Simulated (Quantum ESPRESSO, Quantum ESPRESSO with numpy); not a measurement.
# Strain and the band edges of Na3SeI (invented, antiperovskite type), part 2 of 2

Aim: how do the band edges of Na3SeI (invented, antiperovskite type) move and split under small strains? The cell was relaxed beforehand at this level; its volume lies 29.7 % under that of the starting entry.

Quantum ESPRESSO 7.5; DFT LDA, scalar-relativistic, plane waves, GBRV ultrasoft pseudopotentials.

So far. Step 6 (Ground state of the strained cell: uniform, -1 %): The run ends at a pressure of 0.63 GPa. Step 8 (Ground state of the strained cell: along z, +1 %): The run ends at a pressure of -0.22 GPa.

**10. Ground state of the strained cell: along z, -1 %**

The same strain reversed: the difference of the two runs gives the linear term.

The cell differs from the one that the last finished run ended in (c 5.388 → 5.282 Å).

scf.in reads:

```
&control
   calculation = 'scf'
   prefix = 'x'
   outdir = './tmp'
   pseudo_dir = './pseudo'
   tprnfor = .true.
   tstress = .true.
/
&system
   ibrav = 0
   nat = 5
   ntyp = 3
   ecutwfc = 45.0
   ecutrho = 270.0
   occupations = 'fixed'
   nbnd = 22
/
&electrons
   conv_thr = 1.0d-10
   mixing_beta = 0.7
   electron_maxstep = 100
/
ATOMIC_SPECIES
 I     126.9045  I.upf
 Se     78.9710  Se.upf
 Na     22.9898  Na.upf
CELL_PARAMETERS angstrom
     5.335079231    0.000000000    0.000000000
     0.000000000    5.335079231    0.000000000
     0.000000000    0.000000000    5.281728439
ATOMIC_POSITIONS crystal
 I      0.000000000   0.000000000   0.000000000
 Se     0.500000000   0.500000000   0.500000000
 Na     0.500000000   0.500000000   0.000000000
 Na     0.500000000   0.000000000   0.500000000
 Na     0.000000000   0.500000000   0.500000000
K_POINTS automatic
 4 4 4 0 0 0
```

The run is started by

```sh
$ OMP_NUM_THREADS=1 mpirun -n 4 pw.x -nk 4 -in scf.in > scf.out
```

What it wrote:

```text
[banner, memory and clock lines left out]
Program PWSCF v.7.5

     Message from routine setup:
     using ibrav=0 with symmetry is DISCOURAGED, use correct ibrav instead

     G-vector sticks info

     bravais-lattice index     =            0
     lattice parameter (alat)  =      10.0818  a.u.
     unit-cell volume          =    1014.5055 (a.u.)^3
     number of atoms/cell      =            5
     number of atomic types    =            3
     number of electrons       =        40.00
[...]
atom    5 type  3   force =     0.00000000    0.00000000    0.00000000

     Total force =     0.000000     Total SCF correction =     0.000000

     Computing stress (Cartesian axis) and pressure

          total   stress  (Ry/bohr**3)                   (kbar)     P=        1.90
[...]
0.00000000   0.00000230   0.00000000            0.00        0.34        0.00
   0.00000000   0.00000000   0.00003417            0.00        0.00        5.03

     XML data file, charge density, pseudopotentials, collected wavefunctions
[key lines of the parts left out:]
!    total energy              =    -393.65781786 Ry
convergence has been achieved in  11 iterations
```

Elapsed: 16 s, on 4 MPI ranks of Arm Neoverse V2, shared host; peak memory 0.18 GiB; 65 s of CPU time.

The run ends at a pressure of 0.19 GPa.

**11. Strained cell: along z, -1 %**

bands.in reads:

```
&control
  verbosity = 'high'
   calculation = 'bands'
   prefix = 'x'
   outdir = './tmp'
   pseudo_dir = './pseudo'
/
&system
  nbnd = 29
   ibrav = 0
   nat = 5
   ntyp = 3
   ecutwfc = 45.0
   ecutrho = 270.0
   occupations = 'fixed'
/
&electrons
  diago_full_acc = .true.
  diago_thr_init = 1.0d-9
   conv_thr = 1.0d-10
   mixing_beta = 0.7
   electron_maxstep = 100
/
ATOMIC_SPECIES
 I     126.9045  I.upf
 Se     78.9710  Se.upf
 Na     22.9898  Na.upf
CELL_PARAMETERS angstrom
     5.335079231    0.000000000    0.000000000
     0.000000000    5.335079231    0.000000000
     0.000000000    0.000000000    5.281728439
ATOMIC_POSITIONS crystal
 I      0.000000000   0.000000000   0.000000000
 Se     0.500000000   0.500000000   0.500000000
 Na     0.500000000   0.500000000   0.000000000
 Na     0.500000000   0.000000000   0.500000000
 Na     0.000000000   0.500000000   0.500000000
K_POINTS crystal
 2
   0.000000000  0.000000000  0.000000000 1
   0.000000000  0.000000000  0.000000000 1
```

The run is started by

```sh
$ OMP_NUM_THREADS=1 mpirun -n 4 pw.x -nk 4 -in bands.in > bands.out
```

What it wrote:

```text
[banner, memory and clock lines left out]
Program PWSCF v.7.5

     Atomic positions and unit cell read from directory:
     ./tmp/x.save/

     Message from routine setup:
     using ibrav=0 with symmetry is DISCOURAGED, use correct ibrav instead

     Message from routine divide_et_impera:
     suboptimal parallelization: some nodes have no k-points

     G-vector sticks info

     bravais-lattice index     =            0
     lattice parameter (alat)  =      10.0818  a.u.
     unit-cell volume          =    1014.5055 (a.u.)^3
     number of atoms/cell      =            5
[...]
-48.4386 -48.4372 -48.4049 -20.9677 -20.9648 -20.9648 -20.9610 -20.9365
   -20.9365 -20.9172 -20.9172 -20.8955  -9.7187  -8.9418   0.1451   0.1451
     0.1773   1.5045   1.5045   1.5064   3.7339   5.6746   5.7374   8.6323
     8.6968   8.6968  10.5085  10.5085  10.5437

          k = 0.0000 0.0000 0.0000 (  5169 PWs)   bands (ev):

   -48.4386 -48.4372 -48.4049 -20.9677 -20.9648 -20.9648 -20.9610 -20.9365
   -20.9365 -20.9172 -20.9172 -20.8955  -9.7187  -8.9418   0.1451   0.1451
     0.1773   1.5045   1.5045   1.5064   3.7339   5.6746   5.7374   8.6323
     8.6968   8.6968  10.5085  10.5085  10.5437

     XML data file, pseudopotentials, collected wavefunctions
```

Wall time 3 s (4 MPI ranks); peak memory 0.16 GiB; 12 s of CPU time.

From the highest filled level of the list; bands 1 to 20 are filled. Levels at the listed points:

```tsv
k1	k2	k3	band 18 (eV)	band 19 (eV)	band 20 (eV)	band 21 (eV)	band 22 (eV)	band 23 (eV)
0	0	0	-0.0019	-0.0019	0	2.228	4.168	4.231
0	0	0	-0.0019	-0.0019	0	2.228	4.168	4.231
```

**12. Ground state of the strained cell: shear along [111], +1 %**

A shear along [111] gives the trigonal potential and C44.

The cell differs from the one that the last finished run ended in (c 5.282 → 5.336 Å, α 90.0 → 88.8°, β 90.0 → 88.8°, γ 90.0 → 88.8°).

scf.in, as its differences from that of step 10:

```diff
@@ -27,5 +27,5 @@
 CELL_PARAMETERS angstrom
-     5.335079231    0.000000000    0.000000000
-     0.000000000    5.335079231    0.000000000
-     0.000000000    0.000000000    5.281728439
+     5.335079231    0.053350792    0.053350792
+     0.053350792    5.335079231    0.053350792
+     0.053350792    0.053350792    5.335079231
 ATOMIC_POSITIONS crystal
```

The run is started by

```sh
$ OMP_NUM_THREADS=1 mpirun -n 4 pw.x -nk 4 -in scf.in > scf.out
```

What it wrote:

```text
[banner, memory and clock lines left out]
Program PWSCF v.7.5

     Message from routine setup:
     using ibrav=0 with symmetry is DISCOURAGED, use correct ibrav instead

     G-vector sticks info

     bravais-lattice index     =            0
     lattice parameter (alat)  =      10.0828  a.u.
     unit-cell volume          =    1024.4477 (a.u.)^3
     number of atoms/cell      =            5
     number of atomic types    =            3
     number of electrons       =        40.00
[...]
atom    5 type  3   force =    -0.00000000   -0.00000000    0.00000000

     Total force =     0.000000     Total SCF correction =     0.000000

     Computing stress (Cartesian axis) and pressure

          total   stress  (Ry/bohr**3)                   (kbar)     P=       -0.18
[...]
-0.00000800  -0.00000121  -0.00000800           -1.18       -0.18       -1.18
  -0.00000800  -0.00000800  -0.00000121           -1.18       -1.18       -0.18

     XML data file, charge density, pseudopotentials, collected wavefunctions
[key lines of the parts left out:]
!    total energy              =    -393.65776040 Ry
convergence has been achieved in  10 iterations
```

Run time: 13 s. Hardware: 4 MPI ranks; peak memory 0.18 GiB.

The run ends at a pressure of -0.02 GPa.

**13. Strained cell: shear along [111], +1 %**

bands.in, as its differences from that of step 11:

```diff
@@ -28,5 +28,5 @@
 CELL_PARAMETERS angstrom
-     5.335079231    0.000000000    0.000000000
-     0.000000000    5.335079231    0.000000000
-     0.000000000    0.000000000    5.281728439
+     5.335079231    0.053350792    0.053350792
+     0.053350792    5.335079231    0.053350792
+     0.053350792    0.053350792    5.335079231
 ATOMIC_POSITIONS crystal
```

The run is started by

```sh
$ OMP_NUM_THREADS=1 mpirun -n 4 pw.x -nk 4 -in bands.in > bands.out
```

What it wrote:

```text
[banner, memory and clock lines left out]
Program PWSCF v.7.5

     Atomic positions and unit cell read from directory:
     ./tmp/x.save/

     Message from routine setup:
     using ibrav=0 with symmetry is DISCOURAGED, use correct ibrav instead

     Message from routine divide_et_impera:
     suboptimal parallelization: some nodes have no k-points

     G-vector sticks info

     bravais-lattice index     =            0
     lattice parameter (alat)  =      10.0828  a.u.
     unit-cell volume          =    1024.4477 (a.u.)^3
     number of atoms/cell      =            5
[...]
-48.5092 -48.5071 -48.5071 -21.0426 -21.0365 -21.0365 -21.0319 -21.0319
   -21.0277 -20.9922 -20.9909 -20.9909  -9.7657  -8.9945   0.0881   0.0881
     0.1472   1.3712   1.4730   1.4730   3.6492   5.6422   5.6422   8.5788
     8.5788   8.6479  10.1192  10.5128  10.5128

          k = 0.0000 0.0000 0.0000 (  5197 PWs)   bands (ev):

   -48.5092 -48.5071 -48.5071 -21.0426 -21.0365 -21.0365 -21.0319 -21.0319
   -21.0277 -20.9922 -20.9909 -20.9909  -9.7657  -8.9945   0.0881   0.0881
     0.1472   1.3712   1.4730   1.4730   3.6492   5.6422   5.6422   8.5788
     8.5788   8.6479  10.1192  10.5128  10.5128

     XML data file, pseudopotentials, collected wavefunctions
```

It took 3.6 s on 4 MPI ranks; peak memory 0.16 GiB; 14 s of CPU time.

From the highest filled level of the list; bands 1 to 20 are filled. Levels at the listed points:

```tsv
k1	k2	k3	band 18 (eV)	band 19 (eV)	band 20 (eV)	band 21 (eV)	band 22 (eV)	band 23 (eV)
0	0	0	-0.1019	0	0	2.176	4.169	4.169
0	0	0	-0.1019	0	0	2.176	4.169	4.169
```

**14. Ground state of the strained cell: shear along [111], -1 %**

The opposite sign, so that central differences cancel the even orders.

The cell differs from the one that the last finished run ended in (α 88.8 → 91.1°, β 88.8 → 91.1°, γ 88.8 → 91.1°).

scf.in, as its differences from that of step 12:

```diff
@@ -27,5 +27,5 @@
 CELL_PARAMETERS angstrom
-     5.335079231    0.053350792    0.053350792
-     0.053350792    5.335079231    0.053350792
-     0.053350792    0.053350792    5.335079231
+     5.335079231   -0.053350792   -0.053350792
+    -0.053350792    5.335079231   -0.053350792
+    -0.053350792   -0.053350792    5.335079231
 ATOMIC_POSITIONS crystal
```

The run is started by

```sh
$ OMP_NUM_THREADS=1 mpirun -n 4 pw.x -nk 4 -in scf.in > scf.out
```

What it wrote:

```text
[banner, memory and clock lines left out]
Program PWSCF v.7.5

     Message from routine setup:
     using ibrav=0 with symmetry is DISCOURAGED, use correct ibrav instead

     G-vector sticks info

     bravais-lattice index     =            0
     lattice parameter (alat)  =      10.0828  a.u.
     unit-cell volume          =    1024.4436 (a.u.)^3
     number of atoms/cell      =            5
     number of atomic types    =            3
     number of electrons       =        40.00
[...]
atom    5 type  3   force =    -0.00000000   -0.00000000   -0.00000000

     Total force =     0.000000     Total SCF correction =     0.000000

     Computing stress (Cartesian axis) and pressure

          total   stress  (Ry/bohr**3)                   (kbar)     P=       -0.17
[...]
0.00000866  -0.00000118   0.00000866            1.27       -0.17        1.27
   0.00000866   0.00000866  -0.00000118            1.27        1.27       -0.17

     XML data file, charge density, pseudopotentials, collected wavefunctions
[key lines of the parts left out:]
!    total energy              =    -393.65773767 Ry
convergence has been achieved in  10 iterations
```

Wall time 13 s (4 MPI ranks); peak memory 0.18 GiB.

The run ends at a pressure of -0.02 GPa.

**15. Strained cell: shear along [111], -1 %**

bands.in, as its differences from that of step 13:

```diff
@@ -28,5 +28,5 @@
 CELL_PARAMETERS angstrom
-     5.335079231    0.053350792    0.053350792
-     0.053350792    5.335079231    0.053350792
-     0.053350792    0.053350792    5.335079231
+     5.335079231   -0.053350792   -0.053350792
+    -0.053350792    5.335079231   -0.053350792
+    -0.053350792   -0.053350792    5.335079231
 ATOMIC_POSITIONS crystal
```

The run is started by

```sh
$ OMP_NUM_THREADS=1 mpirun -n 4 pw.x -nk 4 -in bands.in > bands.out
```

What it wrote:

```text
[banner, memory and clock lines left out]
Program PWSCF v.7.5

     Atomic positions and unit cell read from directory:
     ./tmp/x.save/

     Message from routine setup:
     using ibrav=0 with symmetry is DISCOURAGED, use correct ibrav instead

     Message from routine divide_et_impera:
     suboptimal parallelization: some nodes have no k-points

     G-vector sticks info

     bravais-lattice index     =            0
     lattice parameter (alat)  =      10.0828  a.u.
     unit-cell volume          =    1024.4436 (a.u.)^3
     number of atoms/cell      =            5
[...]
-48.5091 -48.5071 -48.5071 -21.0405 -21.0405 -21.0346 -21.0331 -21.0291
   -21.0291 -20.9917 -20.9917 -20.9905  -9.7656  -8.9943   0.0671   0.1283
     0.1283   1.4018   1.4018   1.5143   3.6490   5.6423   5.6423   8.5771
     8.6138   8.6138  10.2620  10.2620  10.4176

          k = 0.0000 0.0000 0.0000 (  5263 PWs)   bands (ev):

   -48.5091 -48.5071 -48.5071 -21.0405 -21.0405 -21.0346 -21.0331 -21.0291
   -21.0291 -20.9917 -20.9917 -20.9905  -9.7656  -8.9943   0.0671   0.1283
     0.1283   1.4018   1.4018   1.5143   3.6490   5.6423   5.6423   8.5771
     8.6138   8.6138  10.2620  10.2620  10.4176

     XML data file, pseudopotentials, collected wavefunctions
```

Elapsed: 2.9 s, on 4 MPI ranks; peak memory 0.16 GiB; 11 s of CPU time.

From the highest filled level of the list; bands 1 to 20 are filled. Levels at the listed points:

```tsv
k1	k2	k3	band 18 (eV)	band 19 (eV)	band 20 (eV)	band 21 (eV)	band 22 (eV)	band 23 (eV)
0	0	0	-0.1126	-0.1126	0	2.135	4.128	4.128
0	0	0	-0.1126	-0.1126	0	2.135	4.128	4.128
```

**16. Deformation potentials**

Levels of different cells share no zero. Differences between bands need none; single edges are taken against the potential at the nuclei and a deep semicore band.

This step: DFT LDA, scalar-relativistic, plane waves, GBRV ultrasoft pseudopotentials (Quantum ESPRESSO with numpy post-processing).

Numbers from this step:

```
bulk modulus                            : 20.4 GPa
conduction volume potential             : -0.33 eV, from the deepest semicore band
valence volume potential                : 1.27 eV, from the deepest semicore band
C11                                     : 50 GPa
C12                                     : 5.6 GPa
C44                                     : 6.1 GPa
shear deformation potential b           : -0.036 eV (Bir-Pikus, valence band at Γ)
shear deformation potential d           : -2.063 eV (Bir-Pikus, valence band at Γ)
effective acoustic potentials           : 0.33, 2.81 eV, electrons and holes, as the scattering model takes them: the volume part, with a shear part where a uniaxial potential or b and d were obtained; below cubic symmetry the r.m.s. over the strain directions that were run, each counted once
volume deformation potential of the gap : -1.6 eV, dE_gap/dlnV
pressure coefficient of the gap         : 78.5 meV/GPa
```

Central differences at +-0.01; hydro per unit volume strain; trig: xy = yz = xz; mean over a degenerate set; potential at the nuclei: smooth potential under a Gaussian of 0.2 Å, mean over atoms; neither reference gives absolute potentials. Deformation, by row:

```tsv
strain	band	point	kx (Å⁻¹)	ky (Å⁻¹)	kz (Å⁻¹)	dE/d(strain), from the electrostatic potential at the nuclei (eV)	the same from the deepest semicore band (eV)	lowest branch less the mean (eV)	highest branch less the mean (eV)
hydro	conduction	Γ	0	0	0	-0.881	-0.33	-	-
hydro	valence	Γ	0	0	0	0.719	1.27	0	0
zz	conduction	Γ	0	0	0	-0.879	0.21	-	-
zz	valence	Γ	0	0	0	0.722	1.81	-0.072	0.036
trig	conduction	Γ	0	0	0	0.009	0.009	-	-
trig	valence	Γ	0	0	0	-0.007	-0.007	-7.148	3.574
```

One per cent more volume, by uniform scaling, moves the gap of 2.21 eV by -16 meV.

**17. Results**

```
bulk modulus                            : 20.4 GPa
conduction volume potential             : -0.33 eV, from the deepest semicore band
valence volume potential                : 1.27 eV, from the deepest semicore band
C11                                     : 50 GPa
C12                                     : 5.6 GPa
C44                                     : 6.1 GPa
shear deformation potential b           : -0.036 eV (Bir-Pikus, valence band at Γ)
shear deformation potential d           : -2.063 eV (Bir-Pikus, valence band at Γ)
effective acoustic potentials           : 0.33, 2.81 eV, electrons and holes, as the scattering model takes them: the volume part, with a shear part where a uniaxial potential or b and d were obtained; below cubic symmetry the r.m.s. over the strain directions that were run, each counted once
volume deformation potential of the gap : -1.6 eV, dE_gap/dlnV
pressure coefficient of the gap         : 78.5 meV/GPa
```

The gap changes by -1.60 eV per unit of uniform volume strain, and by 78 meV per GPa of hydrostatic pressure. Uniform shrinking of the cell opens the gap. Differences between bands need no reference. Shifts of a single edge depend on the reference, and neither one used here is absolute. Spin–orbit coupling is left out, which can shift and split bands of the heavier elements. The structure was built on a prototype and is not known to exist; its stability against other structures was not tested. A zone-centre mode is imaginary: this structure is unstable and would distort.

[Launcher and loader lines and one remark on files are left out of these logs.]

[Logs are printed without paths, hosts, clocks, repeated set-up lines and the standing remarks that a program may print on its own settings, such as how far it seeks lower states.]

[Hosts, paths, dates, database ids (printed as entryN), source tags and the programs' standing remarks are cut or masked in the printed files.]
